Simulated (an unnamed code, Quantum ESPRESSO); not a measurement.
# STM maps of graphene, 4×4 cell, one C replaced by B, part 2 of 5

Aim: filled- and empty-state images of graphene, 4×4 cell, one C replaced by B in the Tersoff-Hamann picture.

Quantum ESPRESSO 7.5; plane-wave DFT, LDA, GBRV ultrasoft pseudopotentials; geometry and cross-check by the unnamed code with PAW datasets.

So far. Step 2 (Geometry from the unnamed code): The relaxation lowers the energy by 11 meV an atom.

## 3. Ground state

Both faces are alike, so no dipole correction is needed.

Level of this step: plane-wave DFT, LDA, GBRV ultrasoft pseudopotentials (Quantum ESPRESSO 7.5).

Contents of scf.in:

```
&control
  prefix = 'scf'
  outdir = './out'
  pseudo_dir = './pseudo'
  calculation = 'scf'
  tprnfor = .true.
/
&system
  ibrav = 0
  nat = 32
  ntyp = 2
  ecutwfc = 40
  ecutrho = 200
  occupations = 'smearing'
  smearing = 'gaussian'
  degauss = 0.01
  nspin = 2
  starting_magnetization(1) = 0.17
/
&electrons
  conv_thr = 1e-07
  mixing_beta = 0.4
  electron_maxstep = 120
  mixing_mode = 'local-TF'
/
ATOMIC_SPECIES
  B   10.8100  b_lda_v1.4.uspp.F.UPF
  C   12.0110  c_lda_v1.2.uspp.F.UPF
CELL_PARAMETERS angstrom
  9.86799999997411 0.00000000000000 0.00000000000000
  -4.93399999998706 8.54593868452242 0.00000000000000
  0.00000000000000 0.00000000000000 15.00000000000000
ATOMIC_POSITIONS crystal
  B   0.166666666667 0.083333333333 0.500000000000
  C   0.165375239518 0.334778632163 0.500000000000
  C   0.166839282374 0.583419641187 0.500000000000
  C   0.165375239518 0.830596607355 0.500000000000
  C   0.419403392645 0.084624760482 0.500000000000
  C   0.419403392645 0.334778632163 0.500000000000
  C   0.416352177014 0.582704354027 0.500000000000
  C   0.416352177014 0.833647822986 0.500000000000
  C   0.666580358813 0.083160717626 0.500000000000
  C   0.667113846028 0.333556923014 0.500000000000
  C   0.666580358813 0.583419641187 0.500000000000
  C   0.667295645973 0.833647822986 0.500000000000
  C   0.915221367837 0.084624760482 0.500000000000
  C   0.916443076986 0.333556923014 0.500000000000
  C   0.916443076986 0.582886153972 0.500000000000
  C   0.915221367837 0.830596607355 0.500000000000
  C   0.079708565577 0.170291434423 0.500000000000
  C   0.083108708073 0.417783532986 0.500000000000
  C   0.083108708073 0.665325175087 0.500000000000
  C   0.079708565577 0.909417131153 0.500000000000
  C   0.340582868847 0.170291434423 0.500000000000
  C   0.333516361716 0.417032723431 0.500000000000
  C   0.332976073300 0.666488036650 0.500000000000
  C   0.333516361716 0.916483638284 0.500000000000
  C   0.584674824913 0.166891291927 0.500000000000
  C   0.584674824913 0.417783532986 0.500000000000
  C   0.583511963350 0.666488036650 0.500000000000
  C   0.583511963350 0.917023926700 0.500000000000
  C   0.832216467014 0.166891291927 0.500000000000
  C   0.833333333333 0.416666666667 0.500000000000
  C   0.832216467014 0.665325175087 0.500000000000
  C   0.832967276569 0.916483638284 0.500000000000
K_POINTS automatic
  3 3 1 0 0 0
```

On the command line:

```
> OMP_NUM_THREADS=1 mpirun -n 8 pw.x -nk 1 -in scf.in > scf.out
```

The program printed:

```text
Program PWSCF v.7.5 starts
[citation notice left out]

     Parallel version (MPI & OpenMP), running on       8 processor cores
     Number of MPI processes:                 8
     Threads/MPI process:                     1

     MPI processes distributed on     1 nodes
[...]
Current dimensions of program PWSCF are:
     Max number of different atomic species (ntypx) = 10
     Max number of k-points (npk) =  40000
     Max angular momentum in pseudopotentials (lmaxx) =  4
     Message from routine setup:
     using ibrav=0 with symmetry is DISCOURAGED, use correct ibrav instead

     R & G space division:  proc/nbgrp/npool/nimage =       8
     Subspace diagonalization in iterative solution of the eigenvalue problem:
     a serial algorithm will be used

     Parallelization info
     --------------------
     sticks:   dense  smooth     PW     G-vecs:    dense   smooth      PW
     Min         595     479    129                50970    36498    5068
     Max         598     485    131                50973    36499    5071
     Sum        4777    3853   1039               407767   291991   40553

     Using Slab Decomposition

     bravais-lattice index     =            0
     lattice parameter (alat)  =      18.6478  a.u.
     unit-cell volume          =    8536.4396 (a.u.)^3
     number of atoms/cell      =           32
     number of atomic types    =            2
     number of electrons       =       127.00
     number of Kohn-Sham states=           77
     kinetic-energy cutoff     =      40.0000  Ry
     charge density cutoff     =     200.0000  Ry
     scf convergence threshold =      1.0E-07
     mixing beta               =       0.4000
     number of iterations used =            8  local-TF  mixing
     Exchange-correlation= SLA  PZ   NOGX NOGC
                           (   1   1   0   0   0   0   0)

     celldm(1)=  18.647817  celldm(2)=   0.000000  celldm(3)=   0.000000
     celldm(4)=   0.000000  celldm(5)=   0.000000  celldm(6)=   0.000000

     crystal axes: (cart. coord. in units of alat)
               a(1) = (   1.000000   0.000000   0.000000 )
               a(2) = (  -0.500000   0.866025   0.000000 )
               a(3) = (   0.000000   0.000000   1.520065 )

     reciprocal axes: (cart. coord. in units 2 pi/alat)
               b(1) = (  1.000000  0.577350 -0.000000 )
               b(2) = (  0.000000  1.154701  0.000000 )
               b(3) = (  0.000000 -0.000000  0.657867 )

     PseudoPot. # 1 for B  read from file:
     ./pseudo/b_lda_v1.4.uspp.F.UPF
     Pseudo is Ultrasoft + core correction, Zval =  3.0
     Generated by new atomic code, or converted to UPF format
     Using radial grid of  781 points,  4 beta functions with:
                l(1) =   0
                l(2) =   0
                l(3) =   1
                l(4) =   1
     Q(r) pseudized with  8 coefficients,  rinner =    1.100   1.100   1.100

     PseudoPot. # 2 for C  read from file:
     ./pseudo/c_lda_v1.2.uspp.F.UPF
     Pseudo is Ultrasoft + core correction, Zval =  4.0
     Generated by new atomic code, or converted to UPF format
     Using radial grid of  721 points,  4 beta functions with:
                l(1) =   0
                l(2) =   0
                l(3) =   1
                l(4) =   1
     Q(r) pseudized with  8 coefficients,  rinner =    1.100   1.100   1.100

     atomic species   valence    mass     pseudopotential
     B                 3.00    10.81000     B ( 1.00)
     C                 4.00    12.01100     C ( 1.00)

     Starting magnetic structure
     atomic species   magnetization
     B               0.170
     C               0.000

     12 Sym. Ops. (no inversion) found ( 8 have fractional translation)

   Cartesian axes

     site n.     atom                  positions (alat units)
         1        B      tau(   1) = (   0.1250000   0.0721688   0.7600324  )
         2        C      tau(   2) = (  -0.0020141   0.2899268   0.7600324  )
         3        C      tau(   3) = (  -0.1248705   0.5052562   0.7600324  )
         4        C      tau(   4) = (  -0.2499231   0.7193178   0.7600324  )
         5        C      tau(   5) = (   0.3770910   0.0732872   0.7600324  )
         6        C      tau(   6) = (   0.2520141   0.2899268   0.7600324  )
         7        C      tau(   7) = (   0.1250000   0.5046368   0.7600324  )
         8        C      tau(   8) = (  -0.0004717   0.7219602   0.7600324  )
         9        C      tau(   9) = (   0.6250000   0.0720193   0.7600324  )
        10        C      tau(  10) = (   0.5003354   0.2888688   0.7600324  )
        11        C      tau(  11) = (   0.3748705   0.5052562   0.7600324  )
        12        C      tau(  12) = (   0.2504717   0.7219602   0.7600324  )
        13        C      tau(  13) = (   0.8729090   0.0732872   0.7600324  )
        14        C      tau(  14) = (   0.7496646   0.2888688   0.7600324  )
        15        C      tau(  15) = (   0.6250000   0.5047942   0.7600324  )
        16        C      tau(  16) = (   0.4999231   0.7193178   0.7600324  )
        17        C      tau(  17) = (  -0.0054372   0.1474767   0.7600324  )
        18        C      tau(  18) = (  -0.1257831   0.3618112   0.7600324  )
        19        C      tau(  19) = (  -0.2495539   0.5761885   0.7600324  )
        20        C      tau(  20) = (  -0.3750000   0.7875783   0.7600324  )
        21        C      tau(  21) = (   0.2554372   0.1474767   0.7600324  )
        22        C      tau(  22) = (   0.1250000   0.3611609   0.7600324  )
        23        C      tau(  23) = (  -0.0002679   0.5771956   0.7600324  )
        24        C      tau(  24) = (  -0.1247255   0.7936981   0.7600324  )
        25        C      tau(  25) = (   0.5012292   0.1445321   0.7600324  )
        26        C      tau(  26) = (   0.3757831   0.3618112   0.7600324  )
        27        C      tau(  27) = (   0.2502679   0.5771956   0.7600324  )
        28        C      tau(  28) = (   0.1250000   0.7941660   0.7600324  )
        29        C      tau(  29) = (   0.7487708   0.1445321   0.7600324  )
        30        C      tau(  30) = (   0.6250000   0.3608439   0.7600324  )
        31        C      tau(  31) = (   0.4995539   0.5761885   0.7600324  )
        32        C      tau(  32) = (   0.3747255   0.7936981   0.7600324  )

     number of k points=     3  Gaussian smearing, width (Ry)=  0.0100
                       cart. coord. in units 2pi/alat
        k(    1) = (   0.0000000   0.0000000   0.0000000), wk =   0.1111111
        k(    2) = (   0.0000000   0.3849002   0.0000000), wk =   0.6666667
[...]
-8.1940  -8.0616  -8.0432  -8.0432  -7.8758  -7.8758  -7.2795  -7.1164
    -7.0818  -7.0818  -7.0425  -6.1782  -6.1782  -4.8159  -4.8115  -4.8115
    -4.7492  -4.7492  -4.6938  -4.5075  -4.5075  -4.3130  -4.3130  -3.4061
    -0.3397  -0.3397  -0.2663   0.6753   0.6753   0.8463   0.9822   0.9822
     1.3452   1.5122   2.3694   2.6746   3.2808

          k = 0.0000 0.3849 0.0000 ( 36448 PWs)   bands (ev):

   -21.1575 -20.6626 -20.2149 -19.9467 -19.2359 -19.1126 -18.4957 -18.3016
   -18.0193 -17.1832 -16.8937 -16.8432 -16.3771 -15.9949 -15.6583 -15.1915
   -14.3582 -14.1863 -13.8417 -13.6916 -13.3240 -13.1845 -12.5843 -11.6673
   -11.6515 -11.3357 -11.2113 -10.9347 -10.2754 -10.0276 -10.0069  -9.7846
    -9.4690  -9.4083  -9.1429  -8.8767  -8.8756  -8.7129  -8.3556  -8.3434
    -8.1632  -8.1343  -8.0100  -7.9274  -7.6127  -7.3492  -7.2116  -7.1174
    -7.0972  -6.8642  -6.5092  -6.3713  -6.1381  -5.9596  -5.9315  -5.1197
    -5.0108  -4.7284  -4.7211  -4.7029  -4.4369  -4.0192  -3.3941  -2.9543
    -0.7161  -0.5452  -0.0556  -0.0043   0.5597   0.6773   0.9270   1.5654
     2.2303   2.4431   2.5579   2.6645   2.8859

          k = 0.3333 0.5774 0.0000 ( 36507 PWs)   bands (ev):

   -20.9476 -20.9052 -20.5009 -19.4026 -19.3617 -19.1132 -18.0752 -18.0658
   -18.0643 -17.8194 -17.7574 -17.0081 -15.7618 -15.5254 -15.2923 -14.6588
   -14.6334 -14.5951 -14.3044 -13.7794 -12.6973 -12.5794 -12.5465 -12.5307
   -12.1670 -12.1323 -11.3734 -10.2543 -10.2240 -10.0131  -9.6742  -9.4054
    -9.1852  -9.1522  -9.0548  -8.7996  -8.7088  -8.7060  -8.7057  -8.5387
    -8.4316  -8.4311  -8.2035  -7.6992  -7.6564  -7.3925  -7.3666  -7.1765
    -6.6123  -6.4987  -6.2890  -6.1390  -5.9052  -5.9009  -5.8755  -5.7120
    -5.7063  -5.2430  -5.1505  -4.9899  -3.8792  -3.6858  -3.3508  -1.9701
    -1.7845  -0.5771  -0.5009  -0.3339   1.5901   1.6182   1.6309   1.7601
     1.9536   1.9764   1.9795   2.0760   2.2858

 ------ SPIN DOWN ----------

          k = 0.0000 0.0000 0.0000 ( 36567 PWs)   bands (ev):

   -21.2983 -20.0031 -19.9872 -19.9872 -19.7766 -19.7766 -18.9736 -17.1332
   -17.0988 -17.0988 -16.9534 -16.9534 -16.6926 -16.0004 -16.0004 -15.4554
   -15.0109 -15.0109 -14.3666 -12.5316 -12.5316 -12.3557 -12.1412 -12.1412
   -11.4973 -11.0836 -11.0239 -11.0239 -10.6142 -10.5688 -10.5688  -9.6504
    -9.3837  -9.3706  -9.3706  -9.0641  -9.0641  -8.4466  -8.2043  -8.2043
    -8.1940  -8.0616  -8.0432  -8.0432  -7.8758  -7.8758  -7.2795  -7.1164
    -7.0818  -7.0818  -7.0425  -6.1782  -6.1782  -4.8159  -4.8115  -4.8115
    -4.7492  -4.7492  -4.6938  -4.5075  -4.5075  -4.3130  -4.3130  -3.4061
    -0.3397  -0.3397  -0.2663   0.6753   0.6753   0.8463   0.9822   0.9822
     1.3452   1.5123   2.3694   2.6746   3.2802

          k = 0.0000 0.3849 0.0000 ( 36448 PWs)   bands (ev):

   -21.1575 -20.6626 -20.2149 -19.9467 -19.2359 -19.1126 -18.4957 -18.3016
   -18.0193 -17.1832 -16.8937 -16.8432 -16.3771 -15.9949 -15.6583 -15.1915
   -14.3582 -14.1863 -13.8417 -13.6916 -13.3240 -13.1845 -12.5843 -11.6673
   -11.6515 -11.3357 -11.2113 -10.9347 -10.2754 -10.0276 -10.0069  -9.7846
    -9.4690  -9.4083  -9.1429  -8.8767  -8.8756  -8.7129  -8.3556  -8.3434
    -8.1632  -8.1343  -8.0100  -7.9274  -7.6127  -7.3492  -7.2116  -7.1174
    -7.0972  -6.8642  -6.5092  -6.3713  -6.1381  -5.9596  -5.9315  -5.1197
    -5.0108  -4.7284  -4.7211  -4.7029  -4.4369  -4.0192  -3.3941  -2.9543
    -0.7161  -0.5452  -0.0556  -0.0043   0.5597   0.6773   0.9270   1.5654
     2.2303   2.4431   2.5579   2.6645   2.8859

          k = 0.3333 0.5774 0.0000 ( 36507 PWs)   bands (ev):

   -20.9476 -20.9052 -20.5009 -19.4026 -19.3617 -19.1132 -18.0752 -18.0658
   -18.0643 -17.8194 -17.7574 -17.0081 -15.7618 -15.5254 -15.2923 -14.6588
   -14.6334 -14.5951 -14.3044 -13.7794 -12.6973 -12.5794 -12.5465 -12.5307
   -12.1670 -12.1323 -11.3734 -10.2543 -10.2240 -10.0131  -9.6742  -9.4054
    -9.1852  -9.1522  -9.0548  -8.7996  -8.7088  -8.7060  -8.7057  -8.5387
    -8.4316  -8.4311  -8.2035  -7.6992  -7.6564  -7.3925  -7.3666  -7.1765
    -6.6123  -6.4987  -6.2890  -6.1390  -5.9052  -5.9009  -5.8755  -5.7120
    -5.7063  -5.2430  -5.1505  -4.9899  -3.8792  -3.6858  -3.3508  -1.9701
    -1.7845  -0.5771  -0.5009  -0.3339   1.5901   1.6182   1.6309   1.7601
     1.9536   1.9764   1.9795   2.0760   2.2860

     the Fermi energy is    -2.9341 ev

!    total energy              =    -363.59021836 Ry
     estimated scf accuracy    <       0.00000001 Ry
     smearing contrib. (-TS)   =      -0.00367905 Ry
     internal energy E=F+TS    =    -363.58653932 Ry

     The total energy is F=E-TS. E is the sum of the following terms:
     one-electron contribution =   -2475.71954760 Ry
     hartree contribution      =    1259.06283158 Ry
     xc contribution           =    -114.90073439 Ry
     ewald contribution        =     967.97091109 Ry

     total magnetization       =     0.00 Bohr mag/cell
     absolute magnetization    =     0.00 Bohr mag/cell

     convergence has been achieved in  17 iterations

     negative rho (up, down):  8.489E-04 8.489E-04

     Forces acting on atoms (cartesian axes, Ry/au):

     atom    1 type  1   force =     0.00000000    0.00000000    0.00000000
     atom    2 type  2   force =    -0.00001548   -0.00024388    0.00000000
     atom    3 type  2   force =     0.00004961    0.00002864    0.00000000
     atom    4 type  2   force =    -0.00021894    0.00010853    0.00000000
     atom    5 type  2   force =    -0.00020346    0.00013535    0.00000000
     atom    6 type  2   force =     0.00001548   -0.00024388    0.00000000
     atom    7 type  2   force =    -0.00000000   -0.00002705    0.00000000
     atom    8 type  2   force =    -0.00002342    0.00001352   -0.00000000
     atom    9 type  2   force =    -0.00000000   -0.00005728   -0.00000000
     atom   10 type  2   force =     0.00007079    0.00004087    0.00000000
     atom   11 type  2   force =    -0.00004961    0.00002864   -0.00000000
     atom   12 type  2   force =     0.00002342    0.00001352    0.00000000
     atom   13 type  2   force =     0.00020346    0.00013535   -0.00000000
     atom   14 type  2   force =    -0.00007079    0.00004087    0.00000000
     atom   15 type  2   force =     0.00000000   -0.00008174    0.00000000
     atom   16 type  2   force =     0.00021894    0.00010853   -0.00000000
     atom   17 type  2   force =    -0.00487681    0.00281563   -0.00000000
     atom   18 type  2   force =    -0.00005160   -0.00013838   -0.00000000
     atom   19 type  2   force =    -0.00014564    0.00002450   -0.00000000
     atom   20 type  2   force =    -0.00000000   -0.00563125    0.00000000
     atom   21 type  2   force =     0.00487681    0.00281563    0.00000000
     atom   22 type  2   force =    -0.00000000    0.00059896    0.00000000
     atom   23 type  2   force =    -0.00032926   -0.00019010    0.00000000
     atom   24 type  2   force =     0.00051871   -0.00029948    0.00000000
     atom   25 type  2   force =    -0.00009404    0.00011388    0.00000000
     atom   26 type  2   force =     0.00005160   -0.00013838    0.00000000
     atom   27 type  2   force =     0.00032926   -0.00019010    0.00000000
     atom   28 type  2   force =    -0.00000000    0.00038020   -0.00000000
     atom   29 type  2   force =     0.00009404    0.00011388    0.00000000
     atom   30 type  2   force =     0.00000000    0.00000000    0.00000000
     atom   31 type  2   force =     0.00014564    0.00002450    0.00000000
     atom   32 type  2   force =    -0.00051871   -0.00029948    0.00000000

     Total force =     0.009857     Total SCF correction =     0.000167

[...]
=------------------------------------------------------------------------------=
   JOB DONE.
=------------------------------------------------------------------------------=
```

Hardware: 8 MPI ranks of Arm Neoverse V2, shared host.

This step gave:

- free energy: -4946.8969 eV
- energy at zero smearing: -4946.8719 eV
- Fermi energy: -2.934 eV

## 4. Potential by pp.x

The electrostatic potential (plot_num = 11) is written and averaged over planes.

Contents of pot.in:

```
&inputpp
  prefix = 'scf'
  outdir = './out'
  filplot = 'pot.dat'
  plot_num = 11
/
```

On the command line:

```
> OMP_NUM_THREADS=1 mpirun -n 8 pp.x -in pot.in > pot.out
```

The program printed:

```text
[banner, memory and clock lines left out]
Program POST-PROC v.7.5 starts

          URL

     ./out/scf.save/

     IMPORTANT: XC functional enforced from input :
     Exchange-correlation= PZ
                           (   1   1   0   0   0   0   0)
     Any further DFT definition will be discarded
     Please, verify this is what you really want

     negative rho (up, down):  8.489E-04 8.489E-04

     Calling punch_plot, plot_num =  11
     Writing data to file  pot.dat
     Message from routine chdens:
     namelist plot not found or invalid, exiting
```

Read from the output:

| Quantity | Value |
| --- | --- |
| work function of the upper face | 5.455 eV |
| slope of the potential above | -1.47e-5 eV/Å |
| upper vacuum line continued to the top atoms, over the Fermi level | 5.455 eV |
| work function of the lower face | 5.455 eV |
| slope of the potential below | -3.87e-5 eV/Å |
| lower vacuum line continued to the bottom atoms, over the Fermi level | 5.454 eV |

Electrostatic potential energy of an electron; zero at the Fermi level. Table of potential energy, planar mean by z:

| z (Å) | potential energy, planar mean (eV) |
| --- | --- |
| 0.0 | 5.45 |
| 0.5 | 5.45 |
| 1.0 | 5.45 |
| 1.5 | 5.45 |
| 2.0 | 5.45 |
| 2.5 | 5.45 |
| 3.0 | 5.45 |
| 3.5 | 5.45 |
| 4.0 | 5.45 |
| 4.5 | 5.45 |
| 5.0 | 5.44 |
| 5.5 | 5.38 |
| 6.0 | 5.02 |
| 6.5 | 2.98 |
| 7.0 | -8.00 |
| 7.5 | -27.4 |
| 8.0 | -8.00 |
| 8.5 | 2.98 |
| 9.0 | 5.02 |
| 9.5 | 5.38 |
| 10.0 | 5.44 |
| 10.5 | 5.45 |
| 11.0 | 5.45 |
| 11.5 | 5.45 |
| 12.0 | 5.45 |
| 12.5 | 5.45 |
| 13.0 | 5.45 |
| 13.5 | 5.45 |
| 14.0 | 5.45 |
| 14.5 | 5.45 |

The vacuum is flat to 0.1 meV/Å, so its level is well defined. Inside the slab the curve depends on the local part of the pseudopotentials; only the vacuum level has a meaning of its own.

(Continued in part 3 of 5.)

[Logs are printed without paths, hosts, clocks, repeated set-up lines and the standing remarks that a program may print on its own settings, such as how far it seeks lower states.]

[Hosts, paths, dates, database ids (printed as entryN), source tags and the programs' standing remarks are cut or masked in the printed files.]

[Maps of the electrostatic potential energy from the unnamed code leave out the sawtooth potential of an applied field or a dipole correction, so their vacuum need not be flat; planar profiles and work functions include it.]
